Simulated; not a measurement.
# Honeycomb PAs monolayer in a perpendicular field, part 2 of 2

Aim: how the honeycomb PAs monolayer screens a field along its normal, and what the field does to its bands. A positive field points along +c.

Plane-wave DFT, PBE-D3(BJ), built-in PAW (set soft_1); PAW set soft_1.

So far. Step 2 (Relaxing the slab): The lattice constant a goes from 3.440 to 3.423 Å.

## 3. Atoms held, field 0

A sawtooth potential applies the field, turning back in the middle of the vacuum. With the dipole correction the typed value is the field outside the slab. The induced dipole is small, so the SCF threshold is tight.

The cell differs from the one that the last finished run ended in (c 33.620 → 19.325 Å).

The input, input.yaml:

```yaml
crystal:
  lattice:
    - [3.4234057559, 0.0, 0.0]
    - [-1.7117028779, 2.964756352, 0.0]
    - [0.0, 0.0, 19.3246348092]
  atoms:
    - { symbol: As, position: [0.6666666667, 0.3333333333, 0.4657267829] }
    - { symbol: P, position: [0.3333333333, 0.6666666667, 0.5342732171] }
kpoints:
  mp_grid: { grid: [18, 18, 1] }
  band_path:
    path: [[0, 0, 0], [0.5, 0, 0], [0.33333333, 0.33333333, 0], [0, 0, 0]]
    npoints: 16
hamiltonian:
  xc: pbe
  dispersion: d3bj
  pseudopotentials: { kind: paw, paw: { folder: soft_1 } }
scf:
  occupations: { method: fermi_dirac, width: 0.02585 }
  convergence: { dr2_threshold: 1.0e-10 }
efield:
  axis: 3
  dipole_correction: true
  ramp_position: 0.97
  ramp_width: 0.06
  amplitude: 0
output:
  dos: { projected: true, e_range: [-6, 5] }
  write_potential: true
  write_density: true
  volumetric_format: npy
  elf: true
```

Launch:

```
$ dft run input.yaml --threads 2 --pin off --max-ram 3072MiB --backend cpu --events-out ev --progress --plain --runs-dir out
```

Numbers of over 12 decimals in the logs are rounded to 6 here.

Log:

```text
[...]
Crystal: 2 atoms, lattice volume = 196.137 Å³
Basis set: ecut = 420 eV, 3857 PW (Γ)
Bands: 14, of which v1, the nominal top of the filled ones, is band 10 counted from 1 (9 counted from 0)
Symmetry: 6 space group operations
[...]
k-points: 37 of 324 (time reversal used)
[...]
SCF iter   1: F=—  HF=-5612.236844 eV  |F-HF|=—  |Δ(HF+E_count)|=         —  Δρ=1.57e-2  dr2=5.47e-1  ethr=2.87e-3  p=0.000 e·Å  D=1.87e-7 V/Å  ΔV_dip=-0.00 eV  dr2_dipole=2.82e-2  V_vac-E_F(+/−)=5.51/5.51 eV  ⟨swp⟩=1.0  Hψ=4831  notcnv=0
efield: sawtooth ramp at fractional position 0.9700 (set: `efield.ramp_position`, or a place that a band, a saddle search or an elastic batch's reference lends), width 0.0600; the density the first Hamiltonian is built on has a dipole p = 0.000 e·Å; the dipole correction subtracts the counter field D = 1.87e-7 V/Å, which shifts the + side's vacuum level by -0.00 eV against the − side's; the planar-averaged density in the ramp window peaks in size at 2.8e-7 e/Å³
[...]
SCF iter   2: F=—  HF=-5612.346631 eV  |F-HF|=—  |Δ(HF+E_count)|=   1.10e-1  Δρ=1.13e-2  dr2=1.43e0  ethr=2.74e-3  p=-0.124 e·Å  D=-1.14e-1 V/Å  ΔV_dip=2.21 eV  dr2_dipole=2.66e-1  V_vac-E_F(+/−)=6.01/3.80 eV  ⟨swp⟩=3.5  Hψ=1486  notcnv=0  recentre
[...]
SCF iter  11: F=-5612.136678 eV  HF=-5612.136678 eV  |F-HF|=2.73e-12  |Δ(HF+E_count)|=  8.46e-11  Δρ=7.07e-8  dr2=1.63e-11  ethr=1.00e-12  p=-0.028 e·Å  D=-2.59e-2 V/Å  ΔV_dip=0.50 eV  dr2_dipole=1.50e-12  V_vac-E_F(+/−)=5.08/4.58 eV  ⟨swp⟩=4.2  Hψ=1804  notcnv=0
SCF 1 converged in 11 iterations: F = -5612.136678 eV  dr2 = 1.63e-11
[...]
NSCF: frozen V_eff on 49 k-points
efield: sawtooth ramp at fractional position 0.9700 (kept from the solve that this one continues, or follows in the run), width 0.0600; the density the first Hamiltonian is built on has a dipole p = -0.028 e·Å; the dipole correction subtracts the counter field D = -2.59e-2 V/Å, which shifts the + side's vacuum level by +0.50 eV against the − side's; the planar-averaged density in the ramp window peaks in size at 3.3e-7 e/Å³
WARN: The output density's exchange-correlation potential varies sharply where the density is thin. Do not read a vacuum level from v_tot or v_xc, or from such a field of the output density. On a cell that repeats whose density bears no net charge and no dipole along the vacuum's axis use v_es (v_loc + v_h of the components); under efield.dipole_correction with no amplitude use v_es + v_field, which holds any externa [...]
SCF converged after 11 iterations
Free energy (F): -5612.136678 eV
[...]
Internal energy: -5612.136678 eV  (E = F + TS)
E sigma→0 (E₀):  -5612.136678 eV
Fermi energy:    -2.028277 eV
Dipole field:    D = -0.025939 V/Å  (p = -0.028116 e·Å, saw-weighted, corrected)
Work function:   Φ+ = 5.0836 eV   Φ− = 4.5824 eV
Levels:          The Fermi level and band energies are counted from a zero that moves with the ramp; work functions are not
[...]
--- Band table (eV; the first three rows and the last of 37) ---
  k-point 0: bands = [... 6 lower, -9.6876, -3.4680, -2.8968, -2.8968, -0.0459, 0.8768, 0.8768, 2.0649]
  k-point 1: bands = [... 6 lower, -9.6662, -3.4424, -3.3537, -3.0045, 0.2544, 0.8508, 0.9975, 2.1322]
  k-point 2: bands = [... 6 lower, -9.6110, -4.2866, -3.3699, -3.2791, 0.1594, 1.2943, 1.3479, 2.3461]
  k-point 36: bands = [... 6 lower, -12.3839, -7.7589, -4.8600, -4.7935, -0.8673, 2.0487, 2.1834, 5.3935]
```

It took 5.4 s on 2 threads of Intel Xeon Platinum 8559C (Emerald Rapids), shared host; peak memory 0.47 GiB; 10 s of CPU time.

This step gave:

| Item | Value |
| --- | --- |
| gap on the k-mesh | 1.766 eV |
| dipole along the normal | -0.02812 e·Å |
| gap along the path | 1.772 eV |
| smallest direct gap along the path | 2.194 eV |
| step between the vacuum levels | 0.5013 eV |
| ionisation energy, upper face | 5.952 eV |
| electron affinity, upper face | 4.180 eV |
| ionisation energy, lower face | 5.451 eV |
| gap, the smaller of path and mesh | 1.766 eV |

Running mean over a fixed 2.7 Å (it still follows the layers) of the planar mean; the ramp of the sawtooth is left out. The electron's electrostatic potential energy less the Fermi level by z:

| z (Å) | electron's electrostatic potential energy less the Fermi level (eV) |
| --- | --- |
| 2.86 | 4.58 |
| 3.29 | 4.58 |
| 3.58 | 4.58 |
| 4.01 | 4.58 |
| 4.29 | 4.58 |
| 4.72 | 4.58 |
| 5.01 | 4.58 |
| 5.44 | 4.57 |
| 5.87 | 4.53 |
| 6.16 | 4.48 |
| 6.58 | 4.25 |
| 6.87 | 3.82 |
| 7.30 | 2.67 |
| 7.59 | 1.89 |
| 8.02 | 0.596 |
| 8.45 | -1.24 |
| 8.73 | -2.65 |
| 9.16 | -4.69 |
| 9.45 | -5.61 |
| 9.88 | -5.51 |
| 10.16 | -4.87 |
| 10.59 | -3.73 |
| 10.88 | -2.67 |
| 11.31 | -0.584 |
| 11.74 | 1.71 |
| 12.02 | 3.12 |
| 12.45 | 4.46 |
| 12.74 | 4.81 |
| 13.17 | 5.00 |
| 13.46 | 5.05 |
| 13.89 | 5.07 |
| 14.31 | 5.08 |
| 14.60 | 5.08 |
| 15.03 | 5.08 |
| 15.32 | 5.08 |
| 15.75 | 5.08 |
| 16.03 | 5.08 |
| 16.46 | 5.08 |

The density of states has structure finer than the step of the table below, so its rows give means over 0.2 eV, whole bins alone (the curve runs from -6 to 2.9 eV). Peaks (eV: height): -4.59: 3.85, -4.51: 3.75, -1.34: 3.26, -1.26: 5.02, -1.18: 6.14, 1.94: 3.42, 2.88: 2.79.

Density of states against energy, zero at the Fermi level of the run, which the smearing sets inside the gap; means over each step:

energy (eV), density of states (states/eV a cell) and a bar:
```
     -5.8       0.01 
     -5.6       0.32 ###
     -5.4       0.37 ###
     -5.2       0.40 ###
     -5.0       0.45 ####
     -4.8       1.13 #########
     -4.6       3.20 ##########################
     -4.4       1.64 ##############
     -4.2       0.65 #####
     -4.0       0.82 #######
     -3.8       1.00 ########
     -3.6       1.28 ###########
     -3.4       1.61 #############
     -3.2       1.21 ##########
     -3.0       1.32 ###########
     -2.8       0.87 #######
     -2.6       0.78 ######
     -2.4       1.67 ##############
     -2.2       1.73 ##############
     -2.0       1.36 ###########
     -1.8       1.24 ##########
     -1.6       1.28 ###########
     -1.4       1.78 ###############
     -1.2       3.63 ##############################
     -1.0       0.22 ##
     -0.8       0.01 
     -0.6       0.00 
     -0.4       0.00 
     -0.2       0.00 
      0.0       0.00 
      0.2       0.00 
      0.4       0.00 
      0.6       0.00 
      0.8       0.00 
      1.0       0.59 #####
      1.2       1.27 ###########
      1.4       1.33 ###########
      1.6       1.34 ###########
      1.8       1.74 ##############
      2.0       2.05 #################
      2.2       1.31 ###########
      2.4       0.87 #######
      2.6       0.78 ######
      2.8       1.53 #############
```

Projected DOS per atom over height of the atomic layer and energy from the Fermi level. Layers: As P from below.

Values in states/eV, 22 rows by 2 columns, each cell a mean:
```
0.53 0.47
0.50 0.55
0.83 0.93
0.60 0.63
0.39 0.39
0.00 0.00
0.00 0.00
0.00 0.00
0.00 0.00
0.11 0.14
1.17 1.46
0.56 0.67
0.76 0.90
0.45 0.54
0.55 0.59
0.70 0.73
0.50 0.52
0.40 0.41
1.23 1.25
0.24 0.24
0.18 0.18
0.04 0.04
```
Columns: height of the atomic layer (Å) from 9 to 10.3; rows upwards: energy from the Fermi level (eV) from -5.96 to 2.86.

Electronic bands along the path, in eV, zero at the Fermi level of the run, which the smearing sets inside the gap:

| point | band 7 | band 8 | band 9 | band 10 | band 11 | band 12 | band 13 | band 14 |
| --- | --- | --- | --- | --- | --- | --- | --- | --- |
| Γ | -7.66 | -1.44 | -0.87 | -0.87 | 1.98 | 2.90 | 2.90 | 4.09 |
| halfway | -7.63 | -4.42 | -2.13 | -1.17 | 1.12 | 3.87 | 4.01 | 5.05 |
| M | -9.82 | -4.24 | -2.91 | -2.40 | 1.18 | 2.42 | 4.05 | 5.47 |
| halfway | -9.89 | -4.88 | -3.43 | -2.37 | 1.90 | 3.15 | 3.66 | 5.98 |
| K | -10.36 | -5.73 | -2.83 | -2.77 | 1.16 | 4.08 | 4.21 | 7.42 |
| halfway | -7.78 | -4.43 | -3.33 | -1.14 | 2.22 | 3.02 | 4.46 | 5.41 |
| Γ | -7.66 | -1.44 | -0.87 | -0.87 | 1.98 | 2.90 | 2.90 | 4.09 |

The electronic bands as a text plot (rows in eV, shown from -8.9 to 4.1 only):

```
    3.8 |+     +++++++  +++++++++++++++++++++             +++   +
    3.3 |  ++++      +++           ++        ++     +++++    ++
    2.7 |+++            ++++      +            +++++     ++++++++
    2.2 |++++++             +++++++             ++++++++++++ ++++
    1.7 |      ++              ++  +++       +++
    1.1 |        ++++++++++++++       +++++++
    0.6 |
    0.0 |
   -0.5 |
   -1.0 |****  ******                              **************
   -1.6 |********    ****                      ****       *******
   -2.1 |   *    ****    ****    ****       ***          *  *
   -2.7 |    **      ************    *******          *** **
   -3.2 |      *              **********  ***       **   *
   -3.7 |       *                            ***   *   **
   -4.3 |        ***      ********              *******
   -4.8 |           ******        ***          **
   -5.4 |                            **     ***
   -5.9 |                              *****
   -6.4 |
   -7.0 |
   -7.5 |***********                                *************
   -8.1 |           **                             *
   -8.6 |             ***                       ***
         Γ                   M           K                      Γ
```

Valence density in the ca plane at fractional y = 0.333, with atoms of As within 0.2 Å of it. It is the smooth field of the valence electrons, not physical close to the nuclei.

Values in e/Å³, 5 rows by 16 columns, each cell a mean:
```
 0  0  0  0  0  0  0  2  0  0  0  0  0  0  0  0
 0  0  0  0  0  0  1 20  1  0  0  0  0  0  0  0
 0  0  0  0  0  0  0  3  0  0  0  0  0  0  0  0
 0  0  0  0  0  0  0  0  0  0  0  0  0  0  0  0
 0  0  0  0  0  0  0  0  0  0  0  0  0  0  0  0
```
Columns run along c (16.0 Å, from fractional 0.09 to 0.91 of the cell), rows up along a (3.4 Å). Atoms in or near the plane, at fractional coordinates: As at (0.47, 0.67).

ELF in the ca plane at fractional y = 0.333, with atoms of As within 0.2 Å of it. It is the smooth field of the valence electrons, not physical close to the nuclei.

Ten even steps from '0' (0.00) to '9' (0.90), each cell a mean:
```
00000000000000247887666654321000000000000000
00000000000002579996335531100000000000000000
00000000000013689984114421000000000000000000
00000000000012589985114431000000000000000000
00000000000001368987556643110000000000000000
00000000000000124676667766542100000000000000
00000000000000000122346778875210000000000000
00000000000000000001235678886310000000000000
00000000000000012345556777764200000000000000
```
Columns run along c (16.0 Å, from fractional 0.09 to 0.91 of the cell), rows up along a (3.4 Å). Atoms in or near the plane, at fractional coordinates: As at (0.47, 0.67).

Electrostatic potential energy in the ca plane at fractional y = 0.333, with atoms of As within 0.2 Å of it. With pseudopotentials it is smooth inside the atoms' cores, unlike the true potential.

Ten even steps from '0' (-15 eV) to '9' (3 eV), each cell a mean:
```
99999999999999999851003677899999999999999999
99999999999999999711530378999999999999999999
99999999999999998507991178999999999999999999
99999999999999999605980278999999999999999999
99999999999999999730000578999999999999999999
99999999999999999874235667899999999999999999
99999999999999999988776445799999999999999999
99999999999999999988876435789999999999999999
99999999999999999987666556899999999999999999
```
Columns run along c (16.0 Å, from fractional 0.09 to 0.91 of the cell; values clipped at the 3rd and 97th percentile), rows up along a (3.4 Å). Atoms in or near the plane, at fractional coordinates: As at (0.47, 0.67).

The gap is 1.77 eV, with the valence edge 5.95 eV and the conduction edge 4.18 eV under the upper vacuum level.

## 4. Atoms held, field 0.1 V/Å

Edit input.yaml of step 3 so:

```diff
@@ -23,7 +23,6 @@
   dipole_correction: true
-  ramp_position: 0.97
-  ramp_width: 0.06
-  amplitude: 0
+  ramp_position: 0.9224
+  ramp_width: 0.1552
+  amplitude: 0.1
 output:
-  dos: { projected: true, e_range: [-6, 5] }
   write_potential: true
@@ -31,2 +30 @@
   volumetric_format: npy
-  elf: true
```

Log:

```text
[...]
Crystal: 2 atoms, lattice volume = 196.137 Å³
Basis set: ecut = 420 eV, 3857 PW (Γ)
Bands: 14, of which v1, the nominal top of the filled ones, is band 10 counted from 1 (9 counted from 0)
Symmetry: 6 space group operations
[...]
k-points: 37 of 324 (time reversal used)
[...]
--- Band table (eV; the first three rows and the last of 37) ---
  k-point 0: bands = [... 6 lower, -9.6927, -3.4730, -2.9018, -2.9018, -0.0565, 0.8717, 0.8717, 1.8509]
  k-point 1: bands = [... 6 lower, -9.6713, -3.4470, -3.3590, -3.0095, 0.2428, 0.8450, 0.9925, 1.9177]
  k-point 2: bands = [... 6 lower, -9.6161, -4.2917, -3.3749, -3.2841, 0.1517, 1.2892, 1.3252, 2.1382]
  k-point 36: bands = [... 6 lower, -12.3882, -7.7640, -4.8698, -4.7931, -0.8723, 2.0388, 2.1790, 5.3790]
[key lines of the parts left out:]
SCF converged after 11 iterations
Free energy (F): -5612.134956 eV
Fermi energy:    -2.033802 eV
Dipole field:    D = -0.005829 V/Å  (p = -0.006318 e·Å, saw-weighted, corrected)
```

The job ended after 5.3 s (2 threads; peak memory 0.44 GiB).

The dipole is -0.00632 e·Å, 0.0218 e·Å from its value without field, and the gap 1.765 eV.

## 5. Single point, field -0.1 V/Å

Edit input.yaml of step 4 so:

```diff
@@ -25,3 +25,3 @@
   ramp_width: 0.1552
-  amplitude: 0.1
+  amplitude: -0.1
 output:
```

Log:

```text
[...]
Crystal: 2 atoms, lattice volume = 196.137 Å³
Basis set: ecut = 420 eV, 3857 PW (Γ)
Bands: 14, of which v1, the nominal top of the filled ones, is band 10 counted from 1 (9 counted from 0)
Symmetry: 6 space group operations
[...]
k-points: 37 of 324 (time reversal used)
[...]
--- Band table (eV; the first three rows and the last of 37) ---
  k-point 0: bands = [... 6 lower, -9.6838, -3.4647, -2.8933, -2.8933, -0.0376, 0.8805, 0.8805, 2.1673]
  k-point 1: bands = [... 6 lower, -9.6624, -3.4395, -3.3494, -3.0009, 0.2633, 0.8548, 1.0012, 2.2340]
  k-point 2: bands = [... 6 lower, -9.6072, -4.2829, -3.3665, -3.2755, 0.1652, 1.2980, 1.3613, 2.4406]
  k-point 36: bands = [... 6 lower, -12.3810, -7.7551, -4.8515, -4.7952, -0.8636, 2.0570, 2.1862, 5.4023]
[key lines of the parts left out:]
SCF converged after 11 iterations
Free energy (F): -5612.140579 eV
Fermi energy:    -2.024178 eV
Dipole field:    D = -0.046029 V/Å  (p = -0.049892 e·Å, saw-weighted, corrected)
```

Run time: 5.3 s. Hardware: 2 threads; peak memory 0.43 GiB; 10 s of CPU time.

The dipole is -0.0499 e·Å, -0.0218 e·Å from its value without field, and the gap 1.767 eV.

## 6. Response, atoms held

This step: plane-wave DFT, PBE-D3(BJ), built-in PAW (set soft_1); response to a field along the normal, atoms held; PAW set soft_1.

The dipoles give the slope, and the difference of two potentials shows where the field is screened.

This step gave:

```yaml
equivalent_conductor_thickness_p_eps_0ae: 3.884 Å
distance_between_the_outer_atoms: 1.325 Å
```

The dipole of the cell by applied field:

| applied field (V/Å) | dipole of the cell (e·Å) |
| --- | --- |
| -0.1000 | -0.0499 |
| 0.0000 | -0.0281 |
| 0.1000 | -0.00632 |

Local field over the applied field, running mean. From the potentials at -0.1 and 0.1 V/Å; running mean over 2.5 Å. The local field over applied field by z:

z (Å), local field over applied field and a bar:
```
     4.01      0.999 ##############################
     4.29      0.998 ##############################
     4.58      0.996 ##############################
     4.87      0.993 ##############################
     5.30      0.984 ##############################
     5.58      0.972 #############################
     5.87      0.953 #############################
     6.16      0.923 ############################
     6.44      0.878 ##########################
     6.73      0.814 ########################
     7.01      0.732 ######################
     7.30      0.638 ###################
     7.73      0.488 ##############
     8.02      0.387 ###########
     8.30      0.288 #######
     8.59      0.197 #####
     8.88      0.124 ##
     9.16      0.075 #
     9.45      0.051 
     9.88      0.056 
    10.16      0.089 #
    10.45      0.147 ###
    10.74      0.226 ######
    11.02      0.322 #########
    11.31      0.425 ############
    11.59      0.527 ###############
    12.02      0.677 ####################
    12.31      0.768 #######################
    12.60      0.844 #########################
    12.88      0.901 ###########################
    13.17      0.940 ############################
    13.46      0.965 #############################
    13.74      0.980 #############################
    14.03      0.988 ##############################
    14.46      0.995 ##############################
    14.74      0.997 ##############################
    15.03      0.999 ##############################
    15.32      0.999 ##############################
```

Electrons, planar mean, per unit field. Table of induced electron density by z:

z (Å), induced electron density (e/Å³ per V/Å) and a bar from the least value:
```
     4.01    0.00001 ###############
     4.29    0.00001 ###############
     4.58    0.00002 ###############
     4.87    0.00003 ###############
     5.30    0.00008 ################
     5.58    0.00014 ################
     5.87    0.00023 ################
     6.16    0.00039 #################
     6.44    0.00064 ##################
     6.73    0.00103 ####################
     7.01    0.00161 ######################
     7.30    0.00235 ##########################
     7.73    0.00334 ##############################
     8.02    0.00323 ##############################
     8.30    0.00207 ########################
     8.59    0.00095 ###################
     8.88    0.00093 ###################
     9.16    0.00077 ###################
     9.45    0.00059 ##################
     9.88   -0.00070 ############
    10.16   -0.00102 ###########
    10.45   -0.00080 ############
    10.74   -0.00128 ##########
    11.02   -0.00260 ####
    11.31   -0.00344 
    11.59   -0.00326 #
    12.02   -0.00209 ######
    12.31   -0.00137 #########
    12.60   -0.00085 ###########
    12.88   -0.00051 #############
    13.17   -0.00030 ##############
    13.46   -0.00017 ##############
    13.74   -0.00010 ###############
    14.03   -0.00005 ###############
    14.46   -0.00002 ###############
    14.74   -0.00001 ###############
    15.03   -0.00001 ###############
    15.32    0.00000 ###############
```

The smaller of the gaps on the path and on the k-mesh, counted as 0 under 0.03 eV. The gap stays at 1.77 eV for applied field from -0.1 to 0.1 V/Å.

By hand: between -0.1 and 0.1 V/Å the dipole changes by 0.04357 e·Å, a slope of 0.2179 e·Å²/V. A perfect conductor of thickness t has p = ε₀AEt, so t = 180.95 × 0.2179 / 10.150 = 3.88 Å (e/ε₀ = 180.95 V·Å, A in Å²).

The induced dipole is that of a conductor 3.88 Å thick.

## 7. What came out

```
gap without field                          : 1.77 eV
ionisation energy, upper face              : 5.95 eV
electron affinity, upper face              : 4.18 eV
step between the vacuum levels             : 0.501 eV
equivalent conductor thickness, atoms held : 3.88 Å
```

In words: The induced dipole equals that of a perfect conductor 3.88 Å thick, while the outer atoms lie 1.32 Å apart; an out-of-plane ε follows only once a thickness t is chosen, by 1 − 1/ε = 3.88 Å / t. The two faces differ: the vacuum level above lies 0.50 eV higher than the one below. The gap stays within 0.01 eV of 1.77 eV over the fields run, up to 0.1 V/Å in size. Semilocal functionals give gaps that are too small, and excitons are not included. Spin-orbit coupling is left out.

[Logs are printed without paths, hosts, clocks, repeated set-up lines and the standing remarks that a program may print on its own settings, such as how far it seeks lower states.]

[Hosts, paths, dates, database ids (printed as entryN), source tags and the programs' standing remarks are cut or masked in the printed files.]

[Maps of the electrostatic potential energy from the program leave out the sawtooth potential of an applied field or a dipole correction, so their vacuum need not be flat; planar profiles and work functions include it.]

[The density of states shown here was stored with 400 of the rows of the run's finer table, so its peaks can read low, often by over a quarter, or be missed, and its means over a window can be off by a tenth or more.]
